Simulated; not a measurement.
# I(V) of Zn(0001) / 5.0 Å / 5 layers Os(0001) / 4.5 Å / Zn(0001)

How does Zn(0001) / 5.0 Å / 5 layers Os(0001) / 4.5 Å / Zn(0001) conduct as the bias rises, and where does the voltage fall?

Main program and level: unnamed code; plane-wave DFT, PBE, PAW files; density and current solved under bias between two reservoirs (Landauer), atoms on ideal sites; PAW set soft_1.

**1. The structure**

The cell holds 25 atoms: 20 Zn and 5 Os. Its edges and angles: a = 2.665 Å, b = 2.665 Å, c = 77.115 Å, α = 90.0°, β = 90.0°, γ = 120.0°. It derives from Zn and Os. Regions: left lead, 10 atoms (10 Zn); right lead, 10 atoms (10 Zn); film, 5 atoms (5 Os). Vacuum lies along c.

**2. With a voltage probe of 100 meV**

The density is solved on a 8×8 mesh with one point along the slab's normal, since vacuum closes the cell; the transmission takes a finer 16×16 mesh, because tunnelling weighs small parts of the zone. The current is taken at 300 K, and the energy step of 0.036 eV resolves that Fermi function; the density is filled with the wider smearing of 0.1 eV, which the coarser mesh needs. The outer part of each lead acts as a reservoir. The middle film gets a voltage probe: a level width of 0.1 eV and a Fermi level of its own, at which no net current enters it.

File input.yaml:

```yaml
crystal:
  lattice:
    - [2.6648, 0.0, 0.0]
    - [-1.3324, 2.307784496, 0.0]
    - [0.0, 0.0, 77.1148901553]
  atoms:
    - { symbol: Zn, position: [0.3333333333, 0.6666666667, 0.0907736494] }
    - { symbol: Zn, position: [0.6666666667, 0.3333333333, 0.1228472216] }
    - { symbol: Zn, position: [0.3333333333, 0.6666666667, 0.1549207938] }
    - { symbol: Zn, position: [0.6666666667, 0.3333333333, 0.1869943661] }
    - { symbol: Zn, position: [0.3333333333, 0.6666666667, 0.2190679383] }
    - { symbol: Zn, position: [0.6666666667, 0.3333333333, 0.2511415106] }
    - { symbol: Zn, position: [0.3333333333, 0.6666666667, 0.2832150828] }
    - { symbol: Zn, position: [0.6666666667, 0.3333333333, 0.315288655] }
    - { symbol: Zn, position: [0.3333333333, 0.6666666667, 0.3473622273] }
    - { symbol: Zn, position: [0.6666666667, 0.3333333333, 0.3794357995] }
    - { symbol: Os, position: [0.3333333333, 0.6666666667, 0.4442741205] }
    - { symbol: Os, position: [0.6666666667, 0.3333333333, 0.4737580183] }
    - { symbol: Os, position: [0.3333333333, 0.6666666667, 0.503241916] }
    - { symbol: Os, position: [0.6666666667, 0.3333333333, 0.5327258138] }
    - { symbol: Os, position: [0.3333333333, 0.6666666667, 0.5622097116] }
    - { symbol: Zn, position: [0.6666666667, 0.3333333333, 0.6205642005] }
    - { symbol: Zn, position: [0.3333333333, 0.6666666667, 0.6526377727] }
    - { symbol: Zn, position: [0.6666666667, 0.3333333333, 0.684711345] }
    - { symbol: Zn, position: [0.3333333333, 0.6666666667, 0.7167849172] }
    - { symbol: Zn, position: [0.6666666667, 0.3333333333, 0.7488584894] }
    - { symbol: Zn, position: [0.3333333333, 0.6666666667, 0.7809320617] }
    - { symbol: Zn, position: [0.6666666667, 0.3333333333, 0.8130056339] }
    - { symbol: Zn, position: [0.3333333333, 0.6666666667, 0.8450792062] }
    - { symbol: Zn, position: [0.6666666667, 0.3333333333, 0.8771527784] }
    - { symbol: Zn, position: [0.3333333333, 0.6666666667, 0.9092263506] }
kpoints:
  mp_grid: { grid: [8, 8, 1] }
hamiltonian:
  xc: pbe
  pseudopotentials: { kind: paw, paw: { folder: soft_1 } }
scf:
  occupations: { method: fermi_dirac, width: 0.1 }
  max_iter: 80
output:
  current_voltage:
    leads: [[4, 6], [19, 21]]
    bias: [0.5]
    kmesh: [16, 16]
    de: 0.036
    electrode_ends: [9, 15]
    voltage_probe: { sites: [10, 14], broadening: 0.1 }
  write_potential: true
  write_density: true
  volumetric_format: npy
```

Started as:

```
> dft run input.yaml --threads 4 --pin off --max-ram 15360MiB --backend cpu --events-out ev --progress --plain --runs-dir out
```

Numbers of over 12 decimals in the logs are rounded to 6 here.

The log of the run:

```text
Engine: dft, aarch64-unknown-linux-gnu
Pseudopotentials: kind: paw
Pseudopotential: Zn, paw, valence charge 12, recommended cutoff 420 eV (normal), soft_1/Zn.paw
Pseudopotential: Os, paw, valence charge 16, recommended cutoff 420 eV (normal), soft_1/Os.paw
Functional definition: PBE
  parameter kappa = 0.804
  parameter beta = 0.066725
  exchange = pbe_x(kappa = kappa, mu = beta*pi^2/3)
  correlation = pbe_c(beta = beta)
Crystal: 25 atoms, lattice volume = 474.240 Å³
Basis set: ecut = 420 eV, 9443 PW (Γ)
Bands: 192, of which v1, the nominal top of the filled ones, is band 160 counted from 1 (159 counted from 0)
Symmetry: 6 space group operations
Space group: P3m1 (ITA 156), of the structure as read, at distance tolerance 7.8e-5 Å
k-points: 10 of 64 (time reversal used)
Non-local potential: Zn, projectors of the file, l = 0: 2, l = 1: 2, l = 2: 3, l = 3: 1
Non-local potential: Os, projectors of the file, l = 0: 3, l = 1: 2, l = 2: 2, l = 3: 1
PAW form: soft (Blöchl's): semilocal exchange-correlation on the pseudo side does not see the compensation charge
PAW one-centre angular grid: Zn, 590 points (default); XC on 64 Gauss nodes
PAW one-centre angular grid: Os, 590 points (default); XC on 64 Gauss nodes
Initial wavefunctions: pseudopotential atomic-orbital guess
Functional: x = pbe(κ = 0.804, μ = 0.219515), c = pbe(β = 0.066725)
SCF iter   1: F=—  HF=-123318.187699 eV  |F-HF|=—  |Δ(HF+E_count)|=         —  Δρ=7.15e-2  dr2=4.28e3  ethr=3.10e-3  ⟨swp⟩=7.9  Hψ=9108  notcnv=0  defer=62
preconditioner: auto → LDOS  [metal: Δε(μ)=0.054 eV  Ē_g=8.719 eV  σ=0.100 eV  W_gap=0.13  n_scr=62 (ndim 8)  ℏωp=28.5 eV  f_vac=0.180  D(μ)=12.92/eV (n_scr^D=54)  β→1.0]
SCF iter   2: F=—  HF=-123315.080404 eV  |F-HF|=—  |Δ(HF+E_count)|=    3.11e0  Δρ=8.72e-2  dr2=3.02e1  ethr=3.10e-3  ⟨swp⟩=3.3  Hψ=4729  notcnv=0  defer=102
SCF iter   3: F=—  HF=-123307.014383 eV  |F-HF|=—  |Δ(HF+E_count)|=    8.07e0  Δρ=1.05e-2  dr2=3.59e0  ethr=3.10e-3  ⟨swp⟩=2.1  Hψ=3830  notcnv=0  defer=86
SCF iter   4: F=—  HF=-123306.892963 eV  |F-HF|=—  |Δ(HF+E_count)|=   1.21e-1  Δρ=6.96e-3  dr2=5.63e-1  ethr=1.12e-3  ⟨swp⟩=2.1  Hψ=2390  notcnv=0  defer=84
SCF iter   5: F=—  HF=-123306.868266 eV  |F-HF|=—  |Δ(HF+E_count)|=   2.47e-2  Δρ=1.64e-3  dr2=6.04e-2  ethr=1.76e-4  ⟨swp⟩=2.3  Hψ=2845  notcnv=0  defer=84
SCF iter   6: F=—  HF=-123306.866514 eV  |F-HF|=—  |Δ(HF+E_count)|=   1.75e-3  Δρ=6.37e-4  dr2=6.93e-3  ethr=1.89e-5  ⟨swp⟩=2.0  Hψ=2848  notcnv=0  defer=84
SCF iter   7: F=—  HF=-123306.866062 eV  |F-HF|=—  |Δ(HF+E_count)|=   4.52e-4  Δρ=1.50e-4  dr2=5.18e-4  ethr=2.17e-6  ⟨swp⟩=2.0  Hψ=2968  notcnv=0  defer=84
SCF iter   8: F=—  HF=-123306.866079 eV  |F-HF|=—  |Δ(HF+E_count)|=   1.71e-5  Δρ=8.10e-5  dr2=4.75e-5  ethr=1.62e-7  ⟨swp⟩=2.0  Hψ=3194  notcnv=0  defer=84
SCF iter   9: F=—  HF=-123306.866441 eV  |F-HF|=—  |Δ(HF+E_count)|=   3.62e-4  Δρ=3.53e-5  dr2=5.17e-6  ethr=1.48e-8  ⟨swp⟩=2.1  Hψ=3319  notcnv=0  defer=84
SCF iter  10: F=—  HF=-123306.866441 eV  |F-HF|=—  |Δ(HF+E_count)|=   2.79e-7  Δρ=8.75e-6  dr2=5.27e-7  ethr=1.62e-9  ⟨swp⟩=2.5  Hψ=3419  notcnv=0  defer=84
SCF iter  11: F=—  HF=-123306.866441 eV  |F-HF|=—  |Δ(HF+E_count)|=   1.37e-7  Δρ=3.59e-6  dr2=1.02e-7  ethr=3.13e-11  ⟨swp⟩=14.8  Hψ=9326  notcnv=0
SCF iter  12: F=-123306.866441 eV  HF=-123306.866441 eV  |F-HF|=3.33e-9  |Δ(HF+E_count)|=   1.41e-8  Δρ=8.28e-7  dr2=6.43e-9  ethr=3.13e-11  ⟨swp⟩=2.9  Hψ=3696  notcnv=0
SCF 1 converged in 12 iterations: F = -123306.866441 eV  dr2 = 6.43e-9
  greatest PAW one-centre occupation: 1.000 electrons in one spin orbital (limit 2), on the Os atom at site 11 (counted from 0), in its partial waves of l = 0
bias +0 V, iteration  1: dr2 5.68e-2 eV, mean Fermi level 9.9051 eV
bias +0 V, iteration  2: dr2 9.88e-4 eV, mean Fermi level 9.9003 eV
bias +0 V, iteration  3: dr2 1.72e-3 eV, mean Fermi level 9.9017 eV
bias +0 V, iteration  4: dr2 3.39e-5 eV, mean Fermi level 9.9011 eV
bias +0 V, iteration  5: dr2 3.28e-6 eV, mean Fermi level 9.9011 eV
bias +0 V, iteration  6: dr2 4.21e-7 eV, mean Fermi level 9.9011 eV
bias +0 V, iteration  7: dr2 9.67e-8 eV, mean Fermi level 9.9011 eV
transmission: 186 of 1860 steps passed
transmission: 372 of 1860 steps passed
[...]
transmission: 1860 of 1860 steps passed
bias +0.5 V, iteration  1: dr2 8.73e1 eV, mean Fermi level 9.9656 eV
bias +0.5 V, iteration  2: dr2 1.85e1 eV, mean Fermi level 9.9370 eV
bias +0.5 V, iteration  3: dr2 6.09e-1 eV, mean Fermi level 9.9253 eV
bias +0.5 V, iteration  4: dr2 1.66e-3 eV, mean Fermi level 9.9229 eV
bias +0.5 V, iteration  5: dr2 6.52e-5 eV, mean Fermi level 9.9220 eV
bias +0.5 V, iteration  6: dr2 1.37e-5 eV, mean Fermi level 9.9220 eV
bias +0.5 V, iteration  7: dr2 2.75e-6 eV, mean Fermi level 9.9218 eV
bias +0.5 V, iteration  8: dr2 8.17e-7 eV, mean Fermi level 9.9219 eV
bias +0.5 V, iteration  9: dr2 3.63e-8 eV, mean Fermi level 9.9219 eV
transmission: 186 of 1860 steps passed
transmission: 372 of 1860 steps passed
[...]
transmission: 1860 of 1860 steps passed
bias +0.5 V, iteration  1: dr2 1.38e0 eV, mean Fermi level 9.8997 eV
bias +0.5 V, iteration  2: dr2 4.54e-1 eV, mean Fermi level 9.9050 eV
bias +0.5 V, iteration  3: dr2 1.54e-2 eV, mean Fermi level 9.9096 eV
bias +0.5 V, iteration  4: dr2 7.39e-4 eV, mean Fermi level 9.9098 eV
bias +0.5 V, iteration  5: dr2 1.97e-5 eV, mean Fermi level 9.9098 eV
bias +0.5 V, iteration  6: dr2 1.62e-6 eV, mean Fermi level 9.9099 eV
bias +0.5 V, iteration  7: dr2 1.14e-6 eV, mean Fermi level 9.9098 eV
bias +0.5 V, iteration  8: dr2 4.49e-8 eV, mean Fermi level 9.9098 eV
transmission: 186 of 1860 steps passed
transmission: 372 of 1860 steps passed
[...]
transmission: 1860 of 1860 steps passed
bias +0.5 V, iteration  1: dr2 4.13e-1 eV, mean Fermi level 9.9219 eV
bias +0.5 V, iteration  2: dr2 8.50e-2 eV, mean Fermi level 9.9187 eV
bias +0.5 V, iteration  3: dr2 3.18e-4 eV, mean Fermi level 9.9172 eV
bias +0.5 V, iteration  4: dr2 1.77e-4 eV, mean Fermi level 9.9168 eV
bias +0.5 V, iteration  5: dr2 2.54e-5 eV, mean Fermi level 9.9168 eV
bias +0.5 V, iteration  6: dr2 1.58e-6 eV, mean Fermi level 9.9168 eV
bias +0.5 V, iteration  7: dr2 6.73e-7 eV, mean Fermi level 9.9168 eV
bias +0.5 V, iteration  8: dr2 5.58e-8 eV, mean Fermi level 9.9168 eV
transmission: 186 of 1860 steps passed
transmission: 372 of 1860 steps passed
[...]
transmission: 1860 of 1860 steps passed
WARN: The output density's exchange-correlation potential varies sharply where the density is thin. Do not read a vacuum level from v_tot or v_xc, or from such a field of the output density. On a cell that repeats whose density bears no net charge and no dipole along the vacuum's axis use v_es (v_loc + v_h of the components); under efield.dipole_correction with no amplitude use v_es + v_field, which holds any externa [...]
SCF converged after 12 iterations
Free energy (F): -123306.866441 eV
Harris-Foulkes:  -123306.866441 eV  (|F-HF|=3.33e-9)
Internal energy: -123306.540186 eV  (E = F + TS)
E sigma→0 (E₀):  -123306.703313 eV
Entropy (-TS):   -0.326255 eV (-13.050 meV/atom)
Fermi energy:    9.906504 eV
--- Per-component energies (eV) ---
  E_band       = -851.102189
  E_kinetic    = 5394.865535
  E_local      = -532784.729420  (includes V_loc(G=0)·N_el)
  E_nonlocal   = 17322.626351
  E_hartree    = 260526.343623
  E_xc         = -2735.681710
  E_vxc        = -2248.641632  (∫ρ·V_xc dr)
  E_paw        = -83152.738037  (= ΣΔE_a)
  E_vpaw       = -9587.889652  (= ΣTr[D̂ρ^β])
  E_aug_tail   = -0.003146  (compensation charges beyond the density's cutoff)
  E_ewald      = 212122.776618
  E_smearing   = -0.326255  (= −TS)
  E_closure    = 0.000000  (closes the sum)
  Σ components = -123306.866441   (vs F -123306.866441, Δ=0.00e0)
--- Band table (eV; the first three rows and the last of 10) ---
  k-point 0: bands = [... 156 lower, 7.3861, 7.6727, 7.6727, 7.7636, 7.7636, 8.3662, 8.4135, 9.1362, ... 28 higher]
  k-point 1: bands = [... 156 lower, 7.5769, 7.5905, 7.8105, 8.1609, 8.3257, 8.3446, 8.4677, 8.9022, ... 28 higher]
  k-point 2: bands = [... 156 lower, 8.4554, 8.6696, 8.9197, 9.1783, 9.2429, 9.2613, 9.3644, 9.7664, ... 28 higher]
  k-point 9: bands = [... 156 lower, 10.1759, 10.1936, 10.1958, 10.6248, 10.6817, 10.7700, 11.3147, 11.3176, ... 28 higher]
--- Current–voltage curve ---
  leads      : [4, 6] from 7.00 to 29.26 and [19, 21] from 47.85 to 70.11 Å, reservoirs outside 21.17 and 55.95
  electrodes : end at 29.26 and 47.85 Å
  density    : 228 bands, filled at a thermal energy of 1.000e-1 eV; current at 300 K
  bias (V)   current (A)   every other point   every other energy   edges, levels   drop (V)   electrons moved   misfit (meV)   iterations
        +0      0.0000e0            0.0000e0             0.0000e0        0.0000e0     +0.000            0.00e0           58.5   7
      +0.5     1.0212e-6           8.3996e-7            1.0213e-6      1.3308e-12     +0.492           4.86e-3           57.9   25
  At 0 V the conductance is 1.5791e-6 S, 2.5678e13 S/m².
```

Elapsed: 10 min, on 4 threads of Arm Neoverse V1, shared host; peak memory 2.9 GiB; 36 min of CPU time.

In the SCF lines HF is the Harris–Foulkes energy and dr2 the Hartree energy of the density residual, in eV; the loop may stop once dr2 is under the threshold and the program's other checks hold. Hψ counts applications of the Hamiltonian.

This step gave:

| Quantity | Value |
| --- | --- |
| free energy | -123306.8664 eV |
| energy at zero smearing | -123306.7033 eV |
| Fermi energy | 9.907 eV |
| conductance at 0 V | 2.57e13 S/m² |
| conductance at 0 V per cell | 0.02038 G₀ |
| current at 0.5 V | 1.02e-6 A |
| voltage drop at 0.5 V | 0.4915 V |
| cell area | 6.150 Å² |
| I/V at the lowest positive bias, per cell | 0.02636 G₀ |

Cell area 6.150 Å². Table of current through one cell, I by bias:

```
bias (V)  current through one cell, I (μA)
   0.000                                 0
   0.500                              1.02
```

Curves for up to five of the biases; the window between the two Fermi levels is ±V/2. Table of transmission per spin, zone mean by energy, zero at the mean Fermi level; read off at these points:

```
energy (eV)      0 V    0.5 V
     -0.540        -  0.00673
     -0.504        -  0.00595
     -0.468        -  0.00516
     -0.432        -  0.00451
     -0.396        -  0.00423
     -0.360        -  0.00402
     -0.324        -  0.00381
     -0.288  0.00471  0.00355
     -0.252  0.00443  0.00321
     -0.216  0.00415  0.00284
     -0.180  0.00381  0.00256
     -0.144  0.00344  0.00252
     -0.108  0.00311  0.00249
     -0.072  0.00287  0.00250
     -0.036  0.00271  0.00264
      0.000  0.00262  0.00291
      0.036  0.00269  0.00333
      0.072  0.00292  0.00393
      0.108  0.00332  0.00478
      0.144  0.00389  0.00586
      0.180  0.00469  0.00702
      0.216  0.00575  0.00792
      0.252  0.00695  0.00830
      0.288  0.00800  0.00815
      0.324        -  0.00784
      0.360        -  0.00785
      0.396        -  0.00824
      0.432        -  0.00867
      0.468        -  0.00858
      0.504        -  0.00783
      0.540        -  0.00679
```

The open channels of the leads at 0 V, zone mean by energy, zero at the Fermi level:

```
energy (eV)  channels left  channels right
     -0.288          0.730           0.730
     -0.252          0.730           0.730
     -0.216          0.730           0.730
     -0.180          0.730           0.730
     -0.144          0.730           0.730
     -0.108          0.684           0.684
     -0.072          0.684           0.684
     -0.036          0.684           0.684
      0.000          0.660           0.660
      0.036          0.660           0.660
      0.072          0.660           0.660
      0.108          0.660           0.660
      0.144          0.637           0.637
      0.180          0.637           0.637
      0.216          0.637           0.637
      0.252          0.602           0.602
      0.288          0.566           0.566
```

Hartree potential energy less that at 0 V, planar mean, 0.5 V against z:

```
z (Å)  Hartree potential energy less that at 0 V, planar mean, 0.5 V (eV)
  0.0                                                             0.00908
  2.5                                                               0.127
  5.0                                                               0.239
  7.5                                                               0.265
 10.0                                                               0.266
 12.5                                                               0.265
 15.0                                                               0.264
 17.5                                                               0.263
 20.0                                                               0.261
 22.5                                                               0.261
 25.0                                                               0.260
 27.5                                                               0.262
 30.0                                                               0.253
 32.5                                                             -0.0221
 35.0                                                             -0.0686
 37.5                                                             -0.0715
 40.0                                                             -0.0701
 42.5                                                             -0.0729
 45.0                                                             -0.0944
 47.5                                                              -0.227
 50.0                                                              -0.232
 52.5                                                              -0.230
 55.0                                                              -0.231
 57.5                                                              -0.228
 60.0                                                              -0.229
 62.5                                                              -0.234
 65.0                                                              -0.235
 67.5                                                              -0.235
 70.0                                                              -0.231
 72.5                                                              -0.198
 75.0                                                             -0.0903
```

The biased cycles converged, and the potential of a lead differs from one period to the next by at most 59 meV, more than the few hundredths of an eV wanted.

By hand: at 0.5 V the transmission averages 0.00394 per spin between −V/2 and V/2, so I ≈ G0 T V = 7.748×10⁻⁵ S × 0.00394 × 0.5 V = 1.5e-7 A, against 1.0e-6 A from the program's sum. The listed transmission is the coherent part alone; the rest of the current passes by way of the voltage probe.

(Continued in part 2 of 2.)

[Logs are printed without paths, hosts, clocks, repeated set-up lines and the standing remarks that a program may print on its own settings, such as how far it seeks lower states.]

[Hosts, paths, dates, database ids (printed as entryN), source tags and the programs' standing remarks are cut or masked in the printed files.]
